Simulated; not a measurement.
**A faulty run on twisted graphene double bilayer, 46.83° (152 atoms)**

Program: an electronic-structure code. The cell: 152 C.

The input, input.yaml:

```yaml
crystal:
  lattice:
    - [10.7229, 0.0, 0.0]
    - [-5.36145, 9.2863, 0.0]
    - [0.0, 0.0, 24.18]
  atoms:
    - { symbol: C, position: [0.17544, 0.77193, 0.29088], spin: 2.0 }
    - { symbol: C, position: [0.19298, 0.64912, 0.29085] }
    - { symbol: C, position: [0.2807, 0.03509, 0.29088] }
    - { symbol: C, position: [0.29825, 0.91228, 0.29084] }
    - { symbol: C, position: [0.12281, 0.14035, 0.29088] }
    - { symbol: C, position: [0.14035, 0.01754, 0.29084] }
    - { symbol: C, position: [0.22807, 0.40351, 0.29088] }
    - { symbol: C, position: [0.24561, 0.2807, 0.29084] }
    - { symbol: C, position: [0.33333, 0.66667, 0.29088] }
    - { symbol: C, position: [0.35088, 0.54386, 0.29085] }
    - { symbol: C, position: [0.4386, 0.92982, 0.29088] }
    - { symbol: C, position: [0.45614, 0.80702, 0.29085] }
    - { symbol: C, position: [0.38596, 0.29825, 0.29087] }
    - { symbol: C, position: [0.40351, 0.17544, 0.29083] }
    - { symbol: C, position: [0.49123, 0.5614, 0.29088] }
    - { symbol: C, position: [0.50877, 0.4386, 0.29083] }
    - { symbol: C, position: [0.59649, 0.82456, 0.29088] }
    - { symbol: C, position: [0.61404, 0.70175, 0.29084] }
    [... 128 atom lines left out ...]
    - { symbol: C, position: [0.92983, 0.43859, 0.70917] }
    - { symbol: C, position: [0.94737, 0.57894, 0.70913] }
    - { symbol: C, position: [0.77193, 0.17544, 0.70917] }
    - { symbol: C, position: [0.78947, 0.31579, 0.70914] }
    - { symbol: C, position: [0.82456, 0.59649, 0.70917] }
    - { symbol: C, position: [0.84211, 0.73684, 0.70912] }
kpoints:
  mp_grid: { grid: [2, 2, 1] }
hamiltonian:
  xc: pbe
  dispersion: d3bj
scf:
  occupations: { method: gaussian, width: 0.025 }
  max_iter: 80
output:
  forces: true
```

Command:

```console
$ dft run input.yaml --threads 8 --pin off --max-ram 15872MiB --backend cpu --events-out ev --progress --plain --runs-dir out
```

The program printed:

```text
Error: inconsistent input (magnetization.spin_polarized): false but per-atom `spin:`, `per_species`, `initial_magnetization`, `magnetic_field`, or `spin_locking` is set
```

It took 0.03 s on 8 threads of Intel Xeon Platinum 8488C (Sapphire Rapids), shared host; peak memory 0.04 GiB.

What is at fault here, and what would mend it?

A moment without spin polarisation: crystal.atoms[0].spin = 2.0 and starting moments = "other".

The fix is to switch spin polarisation on, or take the moment out.

The program refused it before any cycle.

[Logs are printed without paths, hosts, clocks, repeated set-up lines and the standing remarks that a program may print on its own settings, such as how far it seeks lower states.]

[Hosts, paths, dates, database ids (printed as entryN), source tags and the programs' standing remarks are cut or masked in the printed files.]
